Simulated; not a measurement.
# Current across vacuum gaps: Zn(0001) / 4.0 Å vacuum / Zn(0001) and others, part 2 of 2

Wanted: the decay constant and apparent barrier from a series of gaps about Zn(0001) / 4.0 Å vacuum / Zn(0001).

unnamed code; plane-wave DFT, PBE, PAW files; density and current solved under bias between two reservoirs (Landauer), atoms on ideal sites; PAW set soft_1.

So far. Step 2 (The sweep at 4.0 Å): I/V at 0.4 V is 0.1794 G0 per cell.

### Step 3. Gap of 5.5 Å, plane to plane

The electrodes are moved to 5.5 Å; the physical settings stay.

The cell differs from the one that the last finished run ended in (c 62.520 → 64.020 Å).

Contents of input.yaml:

```yaml
crystal:
  lattice:
    - [2.6648, 0.0, 0.0]
    - [-1.3324, 2.307784496, 0.0]
    - [0.0, 0.0, 64.0203]
  atoms:
    - { symbol: Zn, position: [0.3333333333, 0.6666666667, 0.1093403186] }
    - { symbol: Zn, position: [0.6666666667, 0.3333333333, 0.1479741582] }
    - { symbol: Zn, position: [0.3333333333, 0.6666666667, 0.1866079978] }
    - { symbol: Zn, position: [0.6666666667, 0.3333333333, 0.2252418374] }
    - { symbol: Zn, position: [0.3333333333, 0.6666666667, 0.2638756769] }
    - { symbol: Zn, position: [0.6666666667, 0.3333333333, 0.3025095165] }
    - { symbol: Zn, position: [0.3333333333, 0.6666666667, 0.3411433561] }
    - { symbol: Zn, position: [0.6666666667, 0.3333333333, 0.3797771957] }
    - { symbol: Zn, position: [0.3333333333, 0.6666666667, 0.4184110352] }
    - { symbol: Zn, position: [0.6666666667, 0.3333333333, 0.4570448748] }
    - { symbol: Zn, position: [0.6666666667, 0.3333333333, 0.5429551252] }
    - { symbol: Zn, position: [0.3333333333, 0.6666666667, 0.5815889648] }
    - { symbol: Zn, position: [0.6666666667, 0.3333333333, 0.6202228043] }
    - { symbol: Zn, position: [0.3333333333, 0.6666666667, 0.6588566439] }
    - { symbol: Zn, position: [0.6666666667, 0.3333333333, 0.6974904835] }
    - { symbol: Zn, position: [0.3333333333, 0.6666666667, 0.7361243231] }
    - { symbol: Zn, position: [0.6666666667, 0.3333333333, 0.7747581626] }
    - { symbol: Zn, position: [0.3333333333, 0.6666666667, 0.8133920022] }
    - { symbol: Zn, position: [0.6666666667, 0.3333333333, 0.8520258418] }
    - { symbol: Zn, position: [0.3333333333, 0.6666666667, 0.8906596814] }
kpoints:
  mp_grid: { grid: [8, 8, 1] }
hamiltonian:
  xc: pbe
  pseudopotentials: { kind: paw, paw: { folder: soft_1 } }
scf:
  occupations: { method: fermi_dirac, width: 0.1 }
  max_iter: 80
output:
  current_voltage:
    leads: [[4, 6], [14, 16]]
    bias: [0.4, 0.8]
    kmesh: [24, 24]
    de: 0.036
    electrode_ends: [9, 10]
  write_potential: true
  write_density: true
  volumetric_format: npy
```

On the command line:

```bash
$ dft run input.yaml --threads 4 --pin off --max-ram 15360MiB --backend cpu --events-out ev --progress --plain --runs-dir out
```

Numbers of over 12 decimals in the logs are rounded to 6 here.

Log:

```text
[...]
Crystal: 20 atoms, lattice volume = 393.711 Å³
Basis set: ecut = 420 eV, 7839 PW (Γ)
Bands: 144, of which v1, the nominal top of the filled ones, is band 120 counted from 1 (119 counted from 0)
Symmetry: 12 space group operations
[...]
k-points: 10 of 64 (time reversal used)
[...]
SCF iter   1: F=—  HF=-66381.902029 eV  |F-HF|=—  |Δ(HF+E_count)|=         —  Δρ=4.78e-2  dr2=7.81e0  ethr=3.10e-3  ⟨swp⟩=9.8  Hψ=7578  notcnv=0  defer=48
[...]
SCF iter  10: F=-66379.880409 eV  HF=-66379.880409 eV  |F-HF|=1.83e-8  |Δ(HF+E_count)|=   6.65e-8  Δρ=2.02e-6  dr2=3.42e-8  ethr=4.17e-11  ⟨swp⟩=2.2  Hψ=4364  notcnv=0
SCF 1 converged in 10 iterations: F = -66379.880409 eV  dr2 = 3.42e-8
[...]
bias +0 V, iteration  1: dr2 6.70e-2 eV, mean Fermi level 7.4778 eV
bias +0 V, iteration  2: dr2 1.07e-3 eV, mean Fermi level 7.4720 eV
bias +0 V, iteration  3: dr2 5.66e-4 eV, mean Fermi level 7.4740 eV
bias +0 V, iteration  4: dr2 7.82e-5 eV, mean Fermi level 7.4736 eV
bias +0 V, iteration  5: dr2 5.13e-6 eV, mean Fermi level 7.4733 eV
bias +0 V, iteration  6: dr2 3.47e-7 eV, mean Fermi level 7.4732 eV
bias +0 V, iteration  7: dr2 5.48e-8 eV, mean Fermi level 7.4732 eV
bias +0.4 V, iteration  1: dr2 3.95e1 eV, mean Fermi level 7.5017 eV
bias +0.4 V, iteration  2: dr2 7.13e0 eV, mean Fermi level 7.4758 eV
bias +0.4 V, iteration  3: dr2 7.64e-2 eV, mean Fermi level 7.4741 eV
bias +0.4 V, iteration  4: dr2 1.18e-4 eV, mean Fermi level 7.4737 eV
bias +0.4 V, iteration  5: dr2 1.85e-5 eV, mean Fermi level 7.4734 eV
bias +0.4 V, iteration  6: dr2 3.50e-6 eV, mean Fermi level 7.4735 eV
bias +0.4 V, iteration  7: dr2 8.54e-7 eV, mean Fermi level 7.4735 eV
bias +0.4 V, iteration  8: dr2 1.10e-7 eV, mean Fermi level 7.4735 eV
bias +0.4 V, iteration  9: dr2 1.17e-8 eV, mean Fermi level 7.4735 eV
bias +0.8 V, iteration  1: dr2 1.30e-4 eV, mean Fermi level 7.4741 eV
bias +0.8 V, iteration  2: dr2 2.01e-5 eV, mean Fermi level 7.4743 eV
bias +0.8 V, iteration  3: dr2 1.18e-6 eV, mean Fermi level 7.4744 eV
bias +0.8 V, iteration  4: dr2 2.66e-7 eV, mean Fermi level 7.4745 eV
bias +0.8 V, iteration  5: dr2 1.03e-8 eV, mean Fermi level 7.4745 eV
transmission: 236 of 2257 steps passed
transmission: 458 of 2257 steps passed
[...]
transmission: 2257 of 2257 steps passed
[...]
SCF converged after 10 iterations
Free energy (F): -66379.880409 eV
[...]
Internal energy: -66379.671446 eV  (E = F + TS)
E sigma→0 (E₀):  -66379.775927 eV
Entropy (-TS):   -0.208963 eV (-10.448 meV/atom)
Fermi energy:    7.479841 eV
[...]
--- Band table (eV; the first three rows and the last of 10) ---
  k-point 0: bands = [... 116 lower, 2.5581, 2.5774, 3.6930, 3.7351, 4.5013, 4.5563, 5.9422, 6.0094, ... 20 higher]
  k-point 1: bands = [... 116 lower, 3.0110, 3.0303, 4.0746, 4.1074, 5.1236, 5.1724, 6.4067, 6.4797, ... 20 higher]
  k-point 2: bands = [... 116 lower, 4.2149, 4.2323, 5.1783, 5.1981, 6.7760, 6.8173, 7.8119, 7.8939, ... 20 higher]
  k-point 9: bands = [... 116 lower, 7.7457, 7.7495, 7.7498, 7.7556, 8.8839, 8.8885, 8.9073, 8.9123, ... 20 higher]
--- Current–voltage curve ---
[...]
electrodes : end at 29.26 and 34.76 Å
  density    : 175 bands, filled at a thermal energy of 1.000e-1 eV; current at 300 K
[...]
At 0 V the conductance is 1.1888e-6 S, 1.9332e13 S/m².
```

It took 5.5 min on 4 threads of Arm Neoverse V1, shared host; peak memory 1.8 GiB; 19 min of CPU time.

Numbers from this step:

| Quantity | Value |
| --- | --- |
| free energy | -66379.8804 eV |
| energy at zero smearing | -66379.7759 eV |
| Fermi energy | 7.480 eV |
| conductance at 0 V | 1.93e13 S/m² |
| conductance at 0 V per cell | 0.01534 G₀ |
| current at 0.4 V | 4.57e-7 A |
| voltage drop at 0.4 V | 0.3959 V |
| current at 0.8 V | 8.80e-7 A |
| voltage drop at 0.8 V | 0.7922 V |
| I/V at the lowest positive bias, per cell | 0.01473 G₀ |

Cell area 6.150 Å². Table of current through one cell, I by bias:

```csv
bias (V),"current through one cell, I (μA)"
0.000,0
0.400,0.457
0.800,0.880
```

Curves for up to five of the biases; the window between the two Fermi levels is ±V/2. Transmission per spin, zone mean against energy, zero at the mean Fermi level; read off at these points:

```csv
energy (eV),0 V,0.4 V,0.8 V
-0.684,-,-,0.00781
-0.612,-,-,0.00831
-0.540,-,-,0.00910
-0.504,-,-,0.00932
-0.432,-,0.0107,0.0101
-0.360,-,0.0113,0.0106
-0.288,0.0122,0.0118,0.0111
-0.216,0.0131,0.0123,0.0118
-0.180,0.0134,0.0125,0.0122
-0.108,0.0142,0.0132,0.0128
-0.036,0.0150,0.0143,0.0134
0.000,0.0153,0.0147,0.0137
0.036,0.0157,0.0151,0.0140
0.108,0.0165,0.0161,0.0152
0.180,0.0173,0.0170,0.0162
0.216,0.0178,0.0174,0.0166
0.288,0.0187,0.0183,0.0177
0.360,-,0.0193,0.0187
0.432,-,0.0203,0.0197
0.504,-,-,0.0206
0.540,-,-,0.0213
0.612,-,-,0.0226
0.684,-,-,0.0237
```

The open channels of the leads at 0 V, zone mean by energy, zero at the Fermi level:

```csv
energy (eV),channels left,channels right
-0.288,0.773,0.773
-0.252,0.710,0.710
-0.216,0.710,0.710
-0.180,0.710,0.710
-0.144,0.710,0.710
-0.108,0.710,0.710
-0.072,0.700,0.700
-0.036,0.679,0.679
0.000,0.658,0.658
0.036,0.637,0.637
0.072,0.637,0.637
0.108,0.627,0.627
0.144,0.644,0.644
0.180,0.623,0.623
0.216,0.602,0.602
0.252,0.608,0.608
0.288,0.616,0.616
```

Table of Hartree potential energy less that at 0 V, planar mean by z:

```csv
z (Å),0.4 V (eV),0.8 V (eV)
0.0,-0.00462,-0.0114
2.5,0.0897,0.178
5.0,0.180,0.359
7.5,0.200,0.400
10.0,0.201,0.402
12.5,0.201,0.401
15.0,0.200,0.401
17.5,0.199,0.399
20.0,0.198,0.397
22.5,0.199,0.398
25.0,0.198,0.396
27.5,0.199,0.399
30.0,0.194,0.388
32.5,-0.0674,-0.131
35.0,-0.194,-0.387
37.5,-0.199,-0.398
40.0,-0.199,-0.398
42.5,-0.198,-0.396
45.0,-0.195,-0.389
47.5,-0.197,-0.392
50.0,-0.200,-0.399
52.5,-0.200,-0.399
55.0,-0.200,-0.398
57.5,-0.197,-0.394
60.0,-0.152,-0.311
62.5,-0.0619,-0.127
```

I/V at 0.4 V is 0.01473 G0 per cell, against 0.1794 at 4 Å.

By hand for the two widest gaps: β = ln(0.179/0.0147) / (5.5 − 4) Å = 1.67 Å⁻¹, and ħ²β²/8m = 0.9525 eV Å² × β² = 2.64 eV.

### Step 4. Differences of the sweep at 4.0 Å

This step: plane-wave DFT, PBE, PAW files; density and current solved under bias between two reservoirs (Landauer), differences of the sweep; PAW set soft_1.

dI/dV by differences against bias:

```csv
bias (V),dI/dV by differences (G0 a cell)
0.200,0.179
0.600,0.149
```

### Step 5. Differences of the sweep at 5.5 Å

The dI/dV by differences by bias:

```csv
bias (V),dI/dV by differences (G0 a cell)
0.200,0.0147
0.600,0.0137
```

### Step 6. Fit against the gap

This step: plane-wave DFT, PBE, PAW files; density and current solved under bias between two reservoirs (Landauer), atoms on ideal sites; fit of ln against the gap; PAW set soft_1.

The conductance at 0 V by gap:

```csv
gap (Å),conductance at 0 V (S/m²)
4.000,2.4e14
5.500,1.9e13
```

Current at 0.8 V against gap:

```csv
gap (Å),current at 0.8 V (μA)
4.000,10.2
5.500,0.880
```

### Step 7. What came out

```json
{
  "I/V at 0.4 V, gap 4 Å": "0.1794 G0 per cell",
  "I/V at 0.4 V, gap 5.5 Å": "0.01473 G0 per cell",
  "decay constant β between the two widest gaps": "1.67 Å⁻¹",
  "apparent barrier ħ²β²/8m from the widest gaps": "2.64 eV"
}
```

In words: Between the two widest gaps the current (at 0.4 V) falls by a factor of 5.3 per ångström (β = 1.7 Å⁻¹), an apparent barrier of 2.6 eV. The gaps are counted from plane to plane of nuclei. An apparent barrier under the work function is expected while the two surface potentials overlap. At 0.8 V the share of the bias that falls between the cuts in the two leads rises from 89 % at 4 Å to 99.0 % at 5.5 Å. On every other k-point the current at 5.5 Å differs by up to 2.3 % (at 0.8 V), a sign, though no proof, that the mesh serves.

[Logs are printed without paths, hosts, clocks, repeated set-up lines and the standing remarks that a program may print on its own settings, such as how far it seeks lower states.]

[Hosts, paths, dates, database ids (printed as entryN), source tags and the programs' standing remarks are cut or masked in the printed files.]
